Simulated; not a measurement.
## Band extrema and thermoelectric coefficients of PbO (invented, zincblende type)

Aim: where do the bands of PbO (invented, zincblende type) have their extrema, how heavy are electrons and holes, and what Seebeck coefficient follows?

Main program and level: unnamed code; DFT PBE, scalar-relativistic, plane waves, PAW; PAW set soft_1.

**1. The structure**

Symmetry: F-43m, No. 216, cubic system. The conventional cell has a = 4.965 Å, b = 4.965 Å, c = 4.965 Å, α = 90.00°, β = 90.00°, γ = 90.00°. Nearest to Pb lie 4 O at 2.15 Å. Nearest to O lie 4 Pb at 2.15 Å. Farther neighbours and most contacts between anions are not listed.

**2. A first look on a coarse mesh**

A cheap first run: it tells metal from semiconductor and sets the mesh and the occupations of what follows.

input.yaml

```yaml
crystal:
  lattice:
    - [0.0, 2.48261, 2.48261]
    - [2.48261, 0.0, 2.48261]
    - [2.48261, 2.48261, 0.0]
  atoms:
    - { symbol: Pb, position: [0.0, 0.0, 0.0] }
    - { symbol: O, position: [0.75, 0.75, 0.75] }
kpoints:
  mp_grid: { grid: [6, 6, 6] }
hamiltonian:
  xc: pbe
  pseudopotentials: { kind: paw, paw: { folder: soft_1 } }
scf:
  occupations: { method: gaussian, width: 0.1 }
output:
  forces: true
  stress: true
  eigenvalues: true
```

The run is started by

```console
> dft run input.yaml --threads 4 --pin off --max-ram 10240MiB --backend cpu --events-out ev --progress --plain --runs-dir out
```

Numbers of over 12 decimals in the logs are rounded to 6 here.

Output:

```text
Engine: dft, aarch64-unknown-linux-gnu
Pseudopotentials: kind: paw
Pseudopotential: Pb, paw, valence charge 14, recommended cutoff 420 eV (normal), soft_1/Pb.paw
Pseudopotential: O, paw, valence charge 6, recommended cutoff 420 eV (normal), soft_1/O.paw
Functional definition: PBE
  parameter kappa = 0.804
  parameter beta = 0.066725
  exchange = pbe_x(kappa = kappa, mu = beta*pi^2/3)
  correlation = pbe_c(beta = beta)
Crystal: 2 atoms, lattice volume = 30.602 Å³
Basis set: ecut = 420 eV, 609 PW (Γ), exchange–correlation on 48×48×48 points (8 copies of the dense FFT grid, shifted against one another)
Bands: 14, of which v1, the nominal top of the filled ones, is band 10 counted from 1 (9 counted from 0)
Symmetry: 24 space group operations
Space group: F-43m (ITA 216), of the structure as read, at distance tolerance 3.1e-5 Å
k-points: 16 of 216 (time reversal used)
Non-local potential: Pb, projectors of the file, l = 0: 2, l = 1: 2, l = 2: 2, l = 3: 1
Non-local potential: O, projectors of the file, l = 0: 2, l = 1: 2, l = 2: 1
PAW form: soft (Blöchl's): semilocal exchange-correlation on the pseudo side does not see the compensation charge
PAW one-centre angular grid: Pb, 590 points (default); XC on 64 Gauss nodes
PAW one-centre angular grid: O, 110 points (default); XC on 64 Gauss nodes
Initial density: superposition of atomic densities (chi_scale 0.1, normalization cell, long waves kept (reshape's long-wave potential 0.00 eV rms))
Initial wavefunctions: pseudopotential atomic-orbital guess
Functional: x = pbe(κ = 0.804, μ = 0.219515), c = pbe(β = 0.066725)
SCF iter   1: F=—  HF=-12474.103725 eV  |F-HF|=—  |Δ(HF+E_count)|=         —  Δρ=6.58e-2  dr2=1.50e0  ethr=3.10e-3  ⟨swp⟩=5.7  Hψ=1347  notcnv=0
preconditioner: auto → none  [insulator: Δε(μ)=1.117 eV  Ē_g=19.122 eV  σ=0.100 eV  W_gap=0.77  n_scr=14 (ndim 8)  ℏωp=30.0 eV  f_vac=0.000  D(μ)=0.54/eV (n_scr^D=0)  ε∞_Penn≈3.5]
SCF iter   2: F=—  HF=-12473.805521 eV  |F-HF|=—  |Δ(HF+E_count)|=   2.98e-1  Δρ=2.32e-2  dr2=2.14e-1  ethr=3.10e-3  ⟨swp⟩=3.0  Hψ=559  notcnv=0
SCF iter   3: F=—  HF=-12473.772817 eV  |F-HF|=—  |Δ(HF+E_count)|=   3.27e-2  Δρ=3.32e-3  dr2=2.91e-3  ethr=1.07e-3  ⟨swp⟩=2.7  Hψ=350  notcnv=0
SCF iter   4: F=—  HF=-12473.773204 eV  |F-HF|=—  |Δ(HF+E_count)|=   3.87e-4  Δρ=8.37e-4  dr2=1.87e-4  ethr=1.46e-5  ⟨swp⟩=3.2  Hψ=450  notcnv=0
SCF iter   5: F=—  HF=-12473.773244 eV  |F-HF|=—  |Δ(HF+E_count)|=   3.98e-5  Δρ=1.21e-4  dr2=2.99e-6  ethr=9.33e-7  ⟨swp⟩=2.8  Hψ=361  notcnv=0
SCF iter   6: F=—  HF=-12473.773266 eV  |F-HF|=—  |Δ(HF+E_count)|=   2.25e-5  Δρ=1.41e-5  dr2=2.76e-8  ethr=5.00e-10  ⟨swp⟩=6.8  Hψ=1429  notcnv=0
SCF iter   7: F=-12473.773266 eV  HF=-12473.773266 eV  |F-HF|=1.13e-10  |Δ(HF+E_count)|=   3.13e-8  Δρ=1.16e-6  dr2=4.65e-10  ethr=1.38e-10  ⟨swp⟩=2.8  Hψ=800  notcnv=0
SCF 1 converged in 7 iterations: F = -12473.773266 eV  dr2 = 4.65e-10
  greatest PAW one-centre occupation: 0.980 electrons in one spin orbital (limit 2), on the Pb atom at site 0 (counted from 0), in its partial waves of l = 2
SCF converged after 7 iterations
Free energy (F): -12473.773266 eV
Harris-Foulkes:  -12473.773266 eV  (|F-HF|=1.13e-10)
Internal energy: -12473.770697 eV  (E = F + TS)
E sigma→0 (E₀):  -12473.771982 eV
Entropy (-TS):   -0.002569 eV (-1.284 meV/atom)
Fermi energy:    14.541568 eV
--- Per-component energies (eV) ---
  E_band       = 26.046189
  E_kinetic    = 474.269647
  E_local      = -1204.490048  (includes V_loc(G=0)·N_el)
  E_nonlocal   = 359.883030
  E_hartree    = 472.309795
  E_xc         = -281.533834
  E_vxc        = -234.822143  (∫ρ·V_xc dr)
  E_paw        = -10556.449588  (= ΣΔE_a)
  E_vpaw       = -313.413947  (= ΣTr[D̂ρ^β])
  E_aug_tail   = 0.000748  (compensation charges beyond the density's cutoff)
  E_ewald      = -1737.760447
  E_smearing   = -0.002569  (= −TS)
  E_closure    = -0.000000  (closes the sum)
  Σ components = -12473.773266   (vs F -12473.773266, Δ=0.00e0)
--- Forces (eV/Å), atoms counted from 1 ---
  atom   1  Pb     0.00000000    -0.00000000    -0.00000000
  atom   2  O     -0.00000000     0.00000000    -0.00000000
  max |Σ_I F_I| component: 2.78e-16 eV/Å
--- Stress (GPa, compression-positive) ---
       54.930651       0.000000      -0.000000
       -0.000000      54.930651       0.000000
        0.000000       0.000000      54.930651
  P = ⅓ Tr σ = 54.9307 GPa (549.307 kbar)
--- Band table (eV; the first three rows and the last of 16) ---
  k-point 0: bands = [... 6 lower, 6.9066, 10.0647, 10.0647, 10.0647, 20.4405, 20.4405, 20.4405, 24.7671]
  k-point 1: bands = [... 6 lower, 6.2674, 9.8570, 9.8570, 10.4437, 18.3029, 20.6295, 20.6295, 24.8302]
  k-point 2: bands = [... 6 lower, 4.7279, 9.4514, 9.4514, 11.1600, 16.5496, 20.7203, 20.7203, 23.6232]
  k-point 15: bands = [... 6 lower, 4.2113, 7.4873, 7.7497, 14.4927, 15.0884, 19.1284, 19.4994, 23.4112]
```

The job ended after 0.33 s (4 threads of Arm Neoverse V2, shared host; peak memory 0.26 GiB; 0.89 s of CPU time).

Numbers from this step:

```
free energy                  : -12473.7733 eV
energy at zero smearing      : -12473.7720 eV
smearing term TS             : 0.002569 eV
pressure                     : 54.93 GPa
energy per atom              : -6236.8860 eV
volume per atom              : 15.30 Å³/atom
gap on the ground-state mesh : 0 eV
```

The cell starts compressed (54.9 GPa), and the mesh shows no gap.

**3. Rough relaxation**

The start is far from rest, so a rough relaxation on the coarse mesh comes first.

input.yaml, as its differences from that of step 2:

```diff
@@ -9,3 +9,3 @@
 kpoints:
-  mp_grid: { grid: [6, 6, 6] }
+  mp_grid: { grid: [8, 8, 8] }
 hamiltonian:
@@ -19 +19,6 @@
   eigenvalues: true
+relax:
+  adjacent_minimum: "off"
+  f_tol: 0.05
+  max_steps: 80
+  cell: { stress_tol: 0.5 }
```

Output:

```text
[...]
Crystal: 2 atoms, lattice volume = 30.602 Å³
Basis set: ecut = 420 eV, 609 PW (Γ), exchange–correlation on 48×48×48 points (8 copies of the dense FFT grid, shifted against one another)
Bands: 14, of which v1, the nominal top of the filled ones, is band 10 counted from 1 (9 counted from 0)
Symmetry: 24 space group operations
[...]
k-points: 29 of 512 (time reversal used)
[...]
SCF iter   1: F=—  HF=-12474.102334 eV  |F-HF|=—  |Δ(HF+E_count)|=         —  Δρ=6.66e-2  dr2=1.53e0  ethr=3.10e-3  ⟨swp⟩=5.8  Hψ=2442  notcnv=0
[...]
SCF iter   7: F=-12473.768050 eV  HF=-12473.768050 eV  |F-HF|=1.87e-9  |Δ(HF+E_count)|=   6.63e-8  Δρ=2.56e-6  dr2=2.87e-9  ethr=5.00e-10  ⟨swp⟩=7.7  Hψ=2085  notcnv=0
SCF 1 converged in 7 iterations: F = -12473.768050 eV  dr2 = 2.87e-9
[...]
relax step   1: F+E_penalty+E_count = -12473.76805016 eV  Δ(F+E_penalty+E_count) = +0.000e0 eV  max|allowed force component| = 8.882e-16 eV/Å  Δτ_max = 0.0000 Å  P = +54.552 GPa  Ω = 30.602 Å³  (7 SCF iters, dr2 threshold 1.00e-7 eV, accepted)
Crystal: 2 atoms, lattice volume = 35.300 Å³
Basis set: ecut = 420 eV, 701 PW (Γ), exchange–correlation on 48×48×48 points (8 copies of the dense FFT grid, shifted against one another)
[...]
iter 1 solved again at ethr=4.38e-4 eV; its pass at ethr=3.10e-3 eV (dr2=8.76e-2 eV) is discarded
[...]
SCF iter   6: F=-12474.899307 eV  HF=-12474.899308 eV  |F-HF|=9.43e-8  |Δ(HF+E_count)|=   7.16e-7  Δρ=1.69e-5  dr2=1.44e-7  ethr=1.00e-9  ⟨swp⟩=8.3  Hψ=2292  notcnv=0
SCF 2 converged in 6 iterations: F = -12474.899307 eV  dr2 = 1.44e-7
relax step   2: F+E_penalty+E_count = -12474.89930750 eV  Δ(F+E_penalty+E_count) = -1.131e0 eV  max|allowed force component| = 4.718e-16 eV/Å  Δτ_max = 0.0000 Å  P = +25.606 GPa  Ω = 35.300 Å³  energy of the carried Pulay correction = -6.717e-3 eV  (6 SCF iters, dr2 threshold 2.00e-7 eV, accepted)
Crystal: 2 atoms, lattice volume = 40.557 Å³
Basis set: ecut = 420 eV, 821 PW (Γ), exchange–correlation on 48×48×48 points (8 copies of the dense FFT grid, shifted against one another)
[...]
SCF iter   6: F=-12475.399837 eV  HF=-12475.399836 eV  |F-HF|=1.11e-7  |Δ(HF+E_count)|=   3.80e-6  Δρ=1.13e-5  dr2=5.06e-8  ethr=1.00e-9  ⟨swp⟩=5.6  Hψ=2302  notcnv=0
SCF 3 converged in 6 iterations: F = -12475.399837 eV  dr2 = 5.06e-8
relax step   3: F+E_penalty+E_count = -12475.39983660 eV  Δ(F+E_penalty+E_count) = -5.005e-1 eV  max|allowed force component| = 1.943e-16 eV/Å  Δτ_max = 0.0000 Å  P = +6.985 GPa  Ω = 40.557 Å³  energy of the carried Pulay correction = -1.319e-2 eV  (6 SCF iters, dr2 threshold 2.00e-7 eV, accepted)
[...]
relax step   4: F+E_penalty+E_count = -12475.45580682 eV  Δ(F+E_penalty+E_count) = -5.597e-2 eV  max|allowed force component| = 5.181e-16 eV/Å  Δτ_max = 0.0000 Å  P = +1.044 GPa  Ω = 42.953 Å³  energy of the carried Pulay correction = -1.584e-2 eV  (6 SCF iters, dr2 threshold 2.00e-7 eV, accepted)
[...]
relax step   5: F+E_penalty+E_count = -12475.45684767 eV  Δ(F+E_penalty+E_count) = -1.041e-3 eV  max|allowed force component| = 3.331e-16 eV/Å  Δτ_max = 0.0000 Å  P = +0.044 GPa  Ω = 43.403 Å³  energy of the carried Pulay correction = -1.632e-2 eV  (5 SCF iters, dr2 threshold 2.00e-7 eV, accepted)
[...]
relax step   6: F+E_penalty+E_count = -12475.56610767 eV  Δ(F+E_penalty+E_count) = -1.093e-1 eV  max|allowed force component| = 2.776e-16 eV/Å  Δτ_max = 0.0000 Å  P = +3.134 GPa  Ω = 43.403 Å³  stress off target by 3.13e0 GPa  SCF on the basis re-selected at this cell (its energy is not comparable with the rows above)  (7 SCF iters)
[...]
relax step   7: F+E_penalty+E_count = -12475.58188035 eV  Δ(F+E_penalty+E_count) = -1.577e-2 eV  max|allowed force component| = 2.683e-16 eV/Å  Δτ_max = 0.0000 Å  P = +0.799 GPa  Ω = 44.857 Å³  energy of the carried Pulay correction = -1.789e-3 eV  (5 SCF iters, dr2 threshold 2.00e-7 eV, accepted)
[...]
relax step   8: F+E_penalty+E_count = -12475.58245929 eV  Δ(F+E_penalty+E_count) = -5.789e-4 eV  max|allowed force component| = 1.388e-16 eV/Å  Δτ_max = 0.0000 Å  P = +0.019 GPa  Ω = 45.402 Å³  energy of the carried Pulay correction = -2.590e-3 eV  (5 SCF iters, dr2 threshold 2.00e-7 eV, accepted)
[...]
SCF iter   5: F=-12475.585151 eV  HF=-12475.585151 eV  |F-HF|=7.55e-10  |Δ(HF+E_count)|=   6.97e-8  Δρ=1.68e-6  dr2=3.85e-10  ethr=1.00e-11  ⟨swp⟩=5.9  Hψ=1806  notcnv=0
SCF 9 converged in 5 iterations: F = -12475.585151 eV  dr2 = 3.85e-10
relax step   9: F+E_penalty+E_count = -12475.58515113 eV  Δ(F+E_penalty+E_count) = -2.692e-3 eV  max|allowed force component| = 2.035e-16 eV/Å  Δτ_max = 0.0000 Å  P = +0.036 GPa  Ω = 45.402 Å³  stress off target by 3.57e-2 GPa  SCF on the basis re-selected at this cell (its energy is not comparable with the rows above)  (5 SCF iters)
[...]
SCF converged after 5 iterations
Free energy (F): -12475.585151 eV
[...]
Internal energy: -12475.585150 eV  (E = F + TS)
E sigma→0 (E₀):  -12475.585151 eV
Entropy (-TS):   -0.000001 eV (-0.000 meV/atom)
Fermi energy:    7.689226 eV
[...]
--- Stress (GPa, compression-positive) ---
        0.035680      -0.000000      -0.000000
       -0.000000       0.035680      -0.000000
        0.000000      -0.000000       0.035680
  P = ⅓ Tr σ = 0.0357 GPa (0.357 kbar)
--- Band table (eV; the first three rows and the last of 29) ---
  k-point 0: bands = [... 6 lower, 0.5974, 5.2990, 5.2990, 5.2990, 12.6088, 12.6088, 12.6088, 15.4008]
  k-point 1: bands = [... 6 lower, 0.4821, 5.2290, 5.2290, 5.3474, 11.5530, 12.6743, 12.6743, 16.5390]
  k-point 2: bands = [... 6 lower, 0.1829, 5.0671, 5.0671, 5.3945, 10.4080, 12.7802, 12.7802, 16.6497]
  k-point 28: bands = [... 6 lower, -0.2524, 3.7746, 3.8361, 7.4199, 9.8920, 10.6630, 12.5741, 16.0683]
--- Relaxed structure (7 steps of the walk, 7 accepted, 2 SCFs on fresh bases) ---
  F+E_penalty+E_count = -12475.58515113 eV   max|allowed force component| = 2.035e-16 eV/Å   (the final SCF, on the basis selected at the relaxed cell)
  cell:  # Å, volume = 45.4017 Å³
    - [0, 2.831483, 2.831483]
    - [2.831483, 0, 2.831483]
    - [2.831483, 2.831483, 0]
  atoms:
    - { symbol: Pb, position: [0, 0, 0] }
    - { symbol: O, position: [0.75, 0.75, 0.75] }
```

It took 4 s on 4 threads; peak memory 0.31 GiB.

Step by step:

| step | energy less that of the first step (eV) | largest force component (eV/Å) | pressure (GPa) | volume (Å³) |
| --- | --- | --- | --- | --- |
| 1 | 0.0000 | 0.0000 | 54.55 | 30.60 |
| 2 | -1.1313 | 0.0000 | 25.61 | 35.30 |
| 3 | -1.6318 | 0.0000 | 6.98 | 40.56 |
| 4 | -1.6878 | 0.0000 | 1.04 | 42.95 |
| 5 | -1.6888 | 0.0000 | 0.04 | 43.40 |
| 6* | -1.7981 | 0.0000 | 3.13 | 43.40 |
| 7 | -1.8138 | 0.0000 | 0.80 | 44.86 |
| 8 | -1.8144 | 0.0000 | 0.02 | 45.40 |
| 9* | -1.8171 | 0.0000 | 0.04 | 45.40 |

Relaxation steps marked * repeat the geometry before them on a plane-wave basis chosen anew for their cell, so energy and pressure can jump there.

Forces are held to the 24 operations that the run works with; a distortion that breaks them can't arise in this run.

| cell as run | before | after | change |
| --- | --- | --- | --- |
| a (Å) | 3.511 | 4.004 | +14.1 % |
| b (Å) | 3.511 | 4.004 | +14.1 % |
| c (Å) | 3.511 | 4.004 | +14.1 % |
| volume (Å³/atom) | 15.30 | 22.70 | +48.4 % |

Final coordinates:

```xyz
2
Lattice="0.0000 2.8315 2.8315 2.8315 0.0000 2.8315 2.8315 2.8315 0.0000" Properties=species:S:1:pos:R:3 pbc="T T T"
Pb    0.0000    0.0000    0.0000
O     4.2472    4.2472    4.2472
```

Numbers from this step:

```yaml
free_energy: -12475.5852 eV
pressure: 0.03568 GPa
energy_per_atom: -6237.7926 eV
volume_per_atom: 22.70 Å³/atom
vbm_k: 0.25, -0.5, -0.25
cbm_k: 0, -0.5, -0.5
gap_on_the_ground_state_mesh: 0.5261 eV
direct_gap_on_the_ground_state_mesh: 0.7066 eV
```

The relaxation ends with a pressure of 0.04 GPa.

**4. Relaxation**

Band edges move by tens of meV for each per cent of volume, so cell and ions are relaxed before anything is read from the bands.

input.yaml, the sections that differ from step 3:

```yaml
crystal:
  lattice:
    - [0.0, 2.8314831287, 2.8314831287]
    - [2.8314831287, 0.0, 2.8314831287]
    - [2.8314831287, 2.8314831287, 0.0]
  atoms:
    - { symbol: Pb, position: [0.0, 0.0, 0.0] }
    - { symbol: O, position: [0.75, 0.75, 0.75] }
kpoints:
  mp_grid: { grid: [12, 12, 12] }
scf:
  occupations: { method: gaussian, width: 0.02 }
relax:
  adjacent_minimum: "off"
  f_tol: 0.005
  max_steps: 80
  cell: { stress_tol: 0.05 }
# hamiltonian, output: as in step 3
```

Output:

```text
[...]
Crystal: 2 atoms, lattice volume = 45.402 Å³
Basis set: ecut = 420 eV, 893 PW (Γ), exchange–correlation on 54×54×54 points (8 copies of the dense FFT grid, shifted against one another)
Bands: 14, of which v1, the nominal top of the filled ones, is band 10 counted from 1 (9 counted from 0)
Symmetry: 24 space group operations
[...]
k-points: 72 of 1728 (time reversal used)
[...]
k-point 71: bands = [... 6 lower, -0.2524, 3.7746, 3.8361, 7.4198, 9.8920, 10.6630, 12.5740, 16.0683]
--- Relaxed structure (1 steps of the walk, 1 accepted, 1 SCFs on fresh bases) ---
[...]
cell:  # Å, volume = 45.4017 Å³
    - [0.0, 2.8314831287, 2.8314831287]
    - [2.8314831287, 0.0, 2.8314831287]
    - [2.8314831287, 2.8314831287, 0.0]
  atoms:
    - { symbol: Pb, position: [0.0, 0.0, 0.0] }
    - { symbol: O, position: [0.75, 0.75, 0.75] }
[key lines of the parts left out:]
SCF converged after 5 iterations
Free energy (F): -12475.585127 eV
Fermi energy:    7.683173 eV
P = ⅓ Tr σ = 0.0345 GPa (0.345 kbar)
```

Wall time 2.4 s (4 threads); peak memory 0.37 GiB.

Little changed from the start: no atom moved by 0.005 Å and no cell edge by 0.1 %.

This step gave:

```
free energy                  : -12475.5851 eV
pressure                     : 0.03452 GPa
gap on the ground-state mesh : 0.5262 eV
```

**5. Tight relaxation**

The runs that follow take small differences, which need a base closer to rest than an ordinary relaxation gives.

input.yaml, the sections that differ from step 4:

```yaml
scf:
  occupations: { method: fixed }
relax:
  adjacent_minimum: "off"
  f_tol: 0.001
  max_steps: 60
  cell: { stress_tol: 0.01 }
# crystal, kpoints, hamiltonian, output: as in step 4
```

Output:

```text
[...]
Crystal: 2 atoms, lattice volume = 45.402 Å³
Basis set: ecut = 420 eV, 893 PW (Γ), exchange–correlation on 54×54×54 points (8 copies of the dense FFT grid, shifted against one another)
Bands: 14, of which v1, the nominal top of the filled ones, is band 10 counted from 1 (9 counted from 0)
Symmetry: 24 space group operations
[...]
k-points: 72 of 1728 (time reversal used)
[...]
k-point 71: bands = [... 6 lower, -0.2580, 3.7706, 3.8319, 7.4123, 9.8852, 10.6546, 12.5658, 16.0591]
--- Relaxed structure (3 steps of the walk, 3 accepted, 1 SCFs on fresh bases) ---
[...]
cell:  # Å, volume = 45.4260 Å³
    - [0, 2.831989, 2.831989]
    - [2.831989, 0, 2.831989]
    - [2.831989, 2.831989, 0]
  atoms:
    - { symbol: Pb, position: [0, 0, 0] }
    - { symbol: O, position: [0.75, 0.75, 0.75] }
[key lines of the parts left out:]
SCF converged after 6 iterations
Free energy (F): -12475.585162 eV
Fermi energy:    7.412291 eV
P = ⅓ Tr σ = 0.0011 GPa (0.011 kbar)
```

Run time: 4.2 s. Hardware: 4 threads; peak memory 0.36 GiB.

Little changed from the start: no atom moved by 0.005 Å and no cell edge by 0.1 %.

This step gave:

```yaml
free_energy: -12475.5852 eV
pressure: 0.001140 GPa
volume_per_atom: 22.71 Å³/atom
gap_on_the_ground_state_mesh: 0.5275 eV
direct_gap_on_the_ground_state_mesh: 0.7079 eV
```

(Part 1 of 2 ends here.)

[Launcher and loader lines and one remark on files are left out of these logs.]

[Logs are printed without paths, hosts, clocks, repeated set-up lines and the standing remarks that a program may print on its own settings, such as how far it seeks lower states.]

[Hosts, paths, dates, database ids (printed as entryN), source tags and the programs' standing remarks are cut or masked in the printed files.]
